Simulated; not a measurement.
# Simulated STM of Mo2NCl2 MXene, 2 layers, AA, part 2 of 2

What would an STM show on Mo2NCl2 MXene, 2 layers, AA at several biases?

Plane-wave DFT, PBE-D3(BJ), built-in PAW (the session's first sound run).

So far, work function, upper face (eV): step 3 (band densities for the images) 4.22.

### 4. Another functional: hamiltonian.xc = "rpbe"

This step: plane-wave DFT, RPBE, built-in PAW; Tersoff-Hamann images, but for the change named below.

The geometry is kept and the functional is RPBE; other changes against the main runs: but for the change named below files and no dispersion term, which doesn't act on the electrons.

The input, input.yaml:

```yaml
crystal:
  lattice:
    - [2.9433359911, 0.0, 0.0]
    - [-1.4716679956, 2.5490037402, 0.0]
    - [0.0, 0.0, 32.9950870537]
  atoms:
    - { symbol: Cl, position: [0.3333333333, 0.6666666667, 0.2576141104] }
    - { symbol: Mo, position: [0.6666666667, 0.3333333333, 0.3129827791] }
    - { symbol: "N", position: [0.0, 0.0, 0.3552525887] }
    - { symbol: Mo, position: [0.3333333333, 0.6666666667, 0.3975308684] }
    - { symbol: Cl, position: [0.6666666667, 0.3333333333, 0.4527622213] }
    - { symbol: Cl, position: [0.3333333333, 0.6666666667, 0.5472377787] }
    - { symbol: Mo, position: [0.6666666667, 0.3333333333, 0.6024691316] }
    - { symbol: "N", position: [0.0, 0.0, 0.6447474113] }
    - { symbol: Mo, position: [0.3333333333, 0.6666666667, 0.6870172209] }
    - { symbol: Cl, position: [0.6666666667, 0.3333333333, 0.7423858896] }
kpoints:
  mp_grid: { grid: [24, 24, 1] }
hamiltonian:
  xc: rpbe
scf:
  occupations: { method: fermi_dirac, width: 0.05 }
  convergence: { dr2_threshold: 1.0e-09 }
  n_extra_bands: 18
efield:
  axis: 3
  dipole_correction: true
  ramp_position: 0.97
  ramp_width: 0.06
output:
  band_densities: [{ e_range: [-2.0, 0] }, { e_range: [0, 2.0] }]
  write_potential: true
  write_density: true
  volumetric_format: npy
```

Command:

```
dft run input.yaml --threads 4 --pin off --max-ram 12288MiB --backend cpu --events-out ev --progress --plain --runs-dir out
```

Run time: 40 s. Hardware: 4 threads of Arm Neoverse V1, shared host; peak memory 1.3 GiB.

Numbers from this step:

| Item | Value |
| --- | --- |
| energy at zero smearing | -24957.6899 eV |
| work function, upper face | 4.109 eV |
| dipole along the normal | -2.71e-7 e·Å |
| decay constant at -2 V | 1.248 Å⁻¹ |
| decay constant at +2 V | 1.068 Å⁻¹ |

Tip height over the top atom over a1 and a2. Constant current at the density 2.101e-05 e/Å^3, sample bias -2 V.

Values in Å, 12 rows by 16 columns, each cell a mean:
```
3.495 3.495 3.495 3.495 3.495 3.496 3.495 3.495 3.495 3.496 3.496 3.495 3.495 3.495 3.495 3.495
3.496 3.495 3.494 3.492 3.491 3.490 3.489 3.489 3.490 3.491 3.492 3.494 3.495 3.496 3.496 3.496
3.497 3.495 3.492 3.490 3.487 3.485 3.485 3.485 3.487 3.490 3.492 3.495 3.498 3.499 3.500 3.499
3.500 3.496 3.491 3.487 3.484 3.482 3.483 3.485 3.488 3.493 3.497 3.501 3.503 3.505 3.504 3.503
3.500 3.495 3.491 3.487 3.484 3.484 3.485 3.489 3.494 3.499 3.503 3.507 3.509 3.510 3.508 3.505
3.501 3.495 3.491 3.487 3.486 3.487 3.490 3.495 3.501 3.506 3.510 3.513 3.515 3.514 3.511 3.507
3.501 3.496 3.492 3.490 3.490 3.493 3.497 3.503 3.509 3.513 3.516 3.518 3.518 3.515 3.512 3.507
3.500 3.496 3.493 3.492 3.494 3.498 3.503 3.508 3.513 3.517 3.519 3.520 3.518 3.515 3.511 3.506
3.498 3.495 3.495 3.495 3.498 3.502 3.507 3.512 3.516 3.518 3.519 3.519 3.516 3.512 3.508 3.503
3.496 3.495 3.495 3.497 3.501 3.505 3.509 3.512 3.514 3.515 3.515 3.514 3.511 3.508 3.504 3.500
3.495 3.495 3.496 3.498 3.501 3.504 3.507 3.509 3.510 3.510 3.509 3.508 3.505 3.502 3.499 3.497
3.495 3.495 3.496 3.497 3.499 3.501 3.502 3.503 3.504 3.503 3.503 3.501 3.499 3.498 3.496 3.495
```
Columns: a1 from 0 to 0.95; rows upwards: a2 from 0 to 0.95.

Tip height over the top atom over a1 and a2. Constant current at the density 6.833e-05 e/Å^3, sample bias +2 V.

Ten even steps from '_' (3.475 Å) to '@' (3.517 Å):
```
____..::--++**####%%%%####**++--::..____
__..::--==++####%%%%%%####++==--::..____
..::--==++##%%%%@@@@%%%%##++==--::......
::--==++##%%%%@@@@@@%%%%##++==--::::::::
==++++##%%%%@@@@@@@@%%%%##++++==--------
++**##%%%%@@@@@@@@@@%%%%##**++==========
**####%%@@@@@@@@@@@@%%####**++++====++++
####%%@@@@@@@@@@@@@@%%####**++++++++++**
##%%%%@@@@@@@@@@@@%%%%####************##
##%%%%%%%%%%%%%%%%%%######**********####
######%%%%%%%%############********######
########################**********######
****++++++++****************************
++++======++++++++******************++++
==--------====++++****************++++==
::::::::::--====++**************++====--
........::--====++****####****++====--::
______..::--==++++**######**++++==--::..
______..::--==++**########**++==--::..__
______..::==++**##########**++==::..____
```
Columns: a1 from 0 to 0.95; rows upwards: a2 from 0 to 0.95.

The work function comes to 4.11 eV, -0.11 eV from the first level.

### 5. Another functional: hamiltonian.xc = "r2scan"

This step: plane-wave DFT, r2SCAN, built-in PAW; Tersoff-Hamann images, but for the change named below.

The geometry is kept and the functional is r2SCAN; other changes against the main runs: but for the change named below files, cutoff 420 → 500 and no dispersion term, which doesn't act on the electrons.

Edit input.yaml of step 4 so:

```diff
@@ -19,3 +19,3 @@
 hamiltonian:
-  xc: rpbe
+  xc: r2scan
 scf:
```

It took 91 s on 4 threads; peak memory 2 GiB; 6 min of CPU time.

Numbers from this step:

```
energy at zero smearing   : -24977.8786 eV
work function, upper face : 4.362 eV
dipole along the normal   : -5.63e-6 e·Å
decay constant at -2 V    : 1.307 Å⁻¹
decay constant at +2 V    : 1.139 Å⁻¹
```

Tip height over the top atom over a1 and a2. Constant current at the density 1.228e-05 e/Å^3, sample bias -2 V.

Values in Å, 12 rows by 16 columns, each cell a mean:
```
3.497 3.497 3.497 3.496 3.496 3.496 3.495 3.496 3.496 3.495 3.496 3.496 3.497 3.497 3.497 3.498
3.498 3.497 3.495 3.493 3.491 3.490 3.489 3.490 3.490 3.491 3.493 3.495 3.496 3.497 3.498 3.499
3.498 3.496 3.493 3.490 3.487 3.485 3.484 3.485 3.487 3.490 3.493 3.496 3.499 3.500 3.501 3.501
3.499 3.495 3.490 3.487 3.484 3.483 3.483 3.485 3.488 3.492 3.497 3.500 3.503 3.504 3.504 3.502
3.499 3.495 3.490 3.486 3.484 3.483 3.485 3.489 3.493 3.498 3.503 3.506 3.509 3.509 3.507 3.504
3.500 3.495 3.490 3.487 3.486 3.487 3.490 3.494 3.500 3.505 3.509 3.512 3.513 3.512 3.509 3.505
3.500 3.495 3.491 3.489 3.490 3.492 3.497 3.501 3.507 3.512 3.515 3.516 3.516 3.514 3.510 3.505
3.499 3.496 3.493 3.493 3.495 3.498 3.503 3.507 3.512 3.516 3.518 3.518 3.517 3.514 3.509 3.504
3.499 3.496 3.496 3.496 3.499 3.502 3.507 3.511 3.515 3.517 3.517 3.517 3.514 3.511 3.507 3.502
3.498 3.497 3.497 3.499 3.502 3.505 3.509 3.511 3.513 3.515 3.514 3.513 3.510 3.508 3.503 3.501
3.498 3.497 3.498 3.500 3.502 3.504 3.506 3.508 3.509 3.510 3.508 3.507 3.505 3.503 3.501 3.499
3.497 3.498 3.498 3.499 3.500 3.501 3.502 3.502 3.502 3.502 3.502 3.501 3.500 3.499 3.498 3.498
```
Columns: a1 from 0 to 0.958; rows upwards: a2 from 0 to 0.958.

Tip height over the top atom over a1 and a2. Constant current at the density 3.622e-05 e/Å^3, sample bias +2 V.

Values in Å, 12 rows by 16 columns, each cell a mean:
```
3.485 3.487 3.491 3.496 3.501 3.504 3.508 3.509 3.509 3.507 3.503 3.499 3.494 3.490 3.486 3.485
3.489 3.492 3.498 3.502 3.508 3.511 3.514 3.514 3.512 3.509 3.504 3.499 3.494 3.490 3.487 3.487
3.495 3.499 3.505 3.509 3.514 3.517 3.518 3.517 3.514 3.510 3.504 3.499 3.494 3.491 3.490 3.491
3.500 3.504 3.510 3.514 3.518 3.519 3.519 3.517 3.513 3.508 3.503 3.499 3.494 3.493 3.493 3.495
3.504 3.508 3.513 3.516 3.519 3.519 3.517 3.515 3.510 3.506 3.500 3.497 3.495 3.494 3.496 3.499
3.506 3.510 3.513 3.515 3.516 3.515 3.513 3.510 3.506 3.502 3.498 3.497 3.495 3.496 3.499 3.502
3.505 3.507 3.509 3.510 3.510 3.509 3.507 3.504 3.501 3.499 3.496 3.495 3.495 3.497 3.500 3.502
3.501 3.502 3.503 3.503 3.503 3.502 3.500 3.499 3.497 3.496 3.495 3.495 3.495 3.497 3.498 3.500
3.497 3.497 3.497 3.497 3.497 3.496 3.496 3.496 3.495 3.495 3.495 3.495 3.495 3.495 3.496 3.496
3.491 3.490 3.490 3.491 3.492 3.493 3.494 3.495 3.496 3.496 3.496 3.496 3.495 3.494 3.493 3.491
3.486 3.486 3.487 3.489 3.491 3.494 3.496 3.498 3.499 3.500 3.499 3.497 3.495 3.492 3.489 3.487
3.484 3.485 3.487 3.490 3.495 3.498 3.501 3.503 3.504 3.503 3.501 3.498 3.494 3.490 3.487 3.485
```
Columns: a1 from 0 to 0.958; rows upwards: a2 from 0 to 0.958.

The work function comes to 4.36 eV, +0.15 eV from the first level.

### 6. Varying the input

This step: plane-wave DFT, PBE-D3(BJ), built-in PAW; Tersoff-Hamann images.

A run with a changed input: it repeats the earlier run that gave the images with kpoints.mp_grid.grid from [24, 24, 1] to [6, 6, 1]; its output block differs too.

Edit input.yaml of step 5 so:

```diff
@@ -17,5 +17,6 @@
 kpoints:
-  mp_grid: { grid: [24, 24, 1] }
+  mp_grid: { grid: [6, 6, 1] }
 hamiltonian:
-  xc: r2scan
+  xc: pbe
+  dispersion: d3bj
 scf:
```

Elapsed: 4.6 s, on 4 threads; peak memory 0.66 GiB; 17 s of CPU time.

```
                                    quantity  this run  earlier run  difference
              work function, upper face (eV)     4.114        4.217       -0.10
                decay constant at -2 V (Å⁻¹)     1.242        1.265      -0.023
corrugation at -2 V, setpoint from 3.5 Å (Å)   0.03881      0.03653      0.0023
                decay constant at +2 V (Å⁻¹)     1.101        1.089       0.012
corrugation at +2 V, setpoint from 3.5 Å (Å)   0.04062      0.04235     -0.0017
```

What moves beyond 0.01 in its unit (for the dipole 0.5 % and 5e-5 e·Å, for corrugations under 0.1 Å a tenth of their size): work function, upper face (-0.103 eV), decay constant at -2 V (-0.0229 Å⁻¹) and decay constant at +2 V (+0.0118 Å⁻¹).

The change shows in the results, which are not taken further.

### 7. The same run with other settings

An input spoilt on purpose, to show how the run answers: it repeats the earlier run that gave the images with efield.ramp_position from 0.97 to 0.475, and scf.max_iter set to 80; its output block differs too.

Edit input.yaml of step 6 so:

```diff
@@ -17,3 +17,3 @@
 kpoints:
-  mp_grid: { grid: [6, 6, 1] }
+  mp_grid: { grid: [24, 24, 1] }
 hamiltonian:
@@ -25,2 +25,3 @@
   n_extra_bands: 18
+  max_iter: 80
 efield:
@@ -28,3 +29,3 @@
   dipole_correction: true
-  ramp_position: 0.97
+  ramp_position: 0.475
   ramp_width: 0.06
```

The job ended after 10 min (4 threads; peak memory 1 GiB).

Residual by cycle:

cycle, log10 residual and a bar from the least value:
```
        1        5.0 #########################
        3        5.3 ############################
        5        5.4 ##############################
        7        5.2 ##########################
        9        5.3 ############################
       11        5.1 #########################
       13        5.2 ###########################
       15        3.8 #########
       17        5.1 ##########################
       19        4.2 ###############
       21        3.1 
       23        3.6 #######
```

The run was cut off at its time limit.

After 23 cycles the residual stands at 3865.

The program's message: “Error: SIGTERM received: cancelled by the caller after 23 completed SCF iterations”

The fault put into the input: the ramp among the atoms.

### 8. What came out

```json
{"work function": "4.22 eV", "filled states, sample bias -0.8 V, setpoint the mean density at 3.5 Å": "corrugation 0.040 Å, highest over Cl", "filled states, sample bias -2 V, setpoint the mean density at 3.5 Å": "corrugation 0.037 Å, highest over Cl", "filled states, sample bias -3 V, setpoint the mean density at 3.5 Å": "corrugation 0.046 Å, highest over Cl", "empty states, sample bias +0.8 V, setpoint the mean density at 3.5 Å": "corrugation 0.039 Å, highest over Mo", "empty states, sample bias +2 V, setpoint the mean density at 3.5 Å": "corrugation 0.042 Å, highest over Mo", "empty states, sample bias +3 V, setpoint the mean density at 3.5 Å": "corrugation 0.080 Å, highest over Cl"}
```

**Reading.** The bright spots lie over Cl in the filled states and over Mo or, by bias and height, over Cl in the empty states, with corrugations from 0.037 to 0.080 Å. Between 3 and 5 Å the density falls as exp(−2κz) with κ from 0.98 to 1.29 Å⁻¹, so the current drops by a factor of 7.0 to 13 per ångström. The Tersoff-Hamann model takes an s-wave tip and leaves out forces between tip and sample. The first relaxation ran with spin and lost its moment, and the later runs have none; other magnetic states were not tried. Spin-orbit coupling is left out, which matters for the bands of elements this heavy. The MXene's terminations sit over the metal atoms of its far layer; the site over carbon or nitrogen, which some compounds prefer, was not run.

[Logs are printed without paths, hosts, clocks, repeated set-up lines and the standing remarks that a program may print on its own settings, such as how far it seeks lower states.]

[Hosts, paths, dates, database ids (printed as entryN), source tags and the programs' standing remarks are cut or masked in the printed files.]
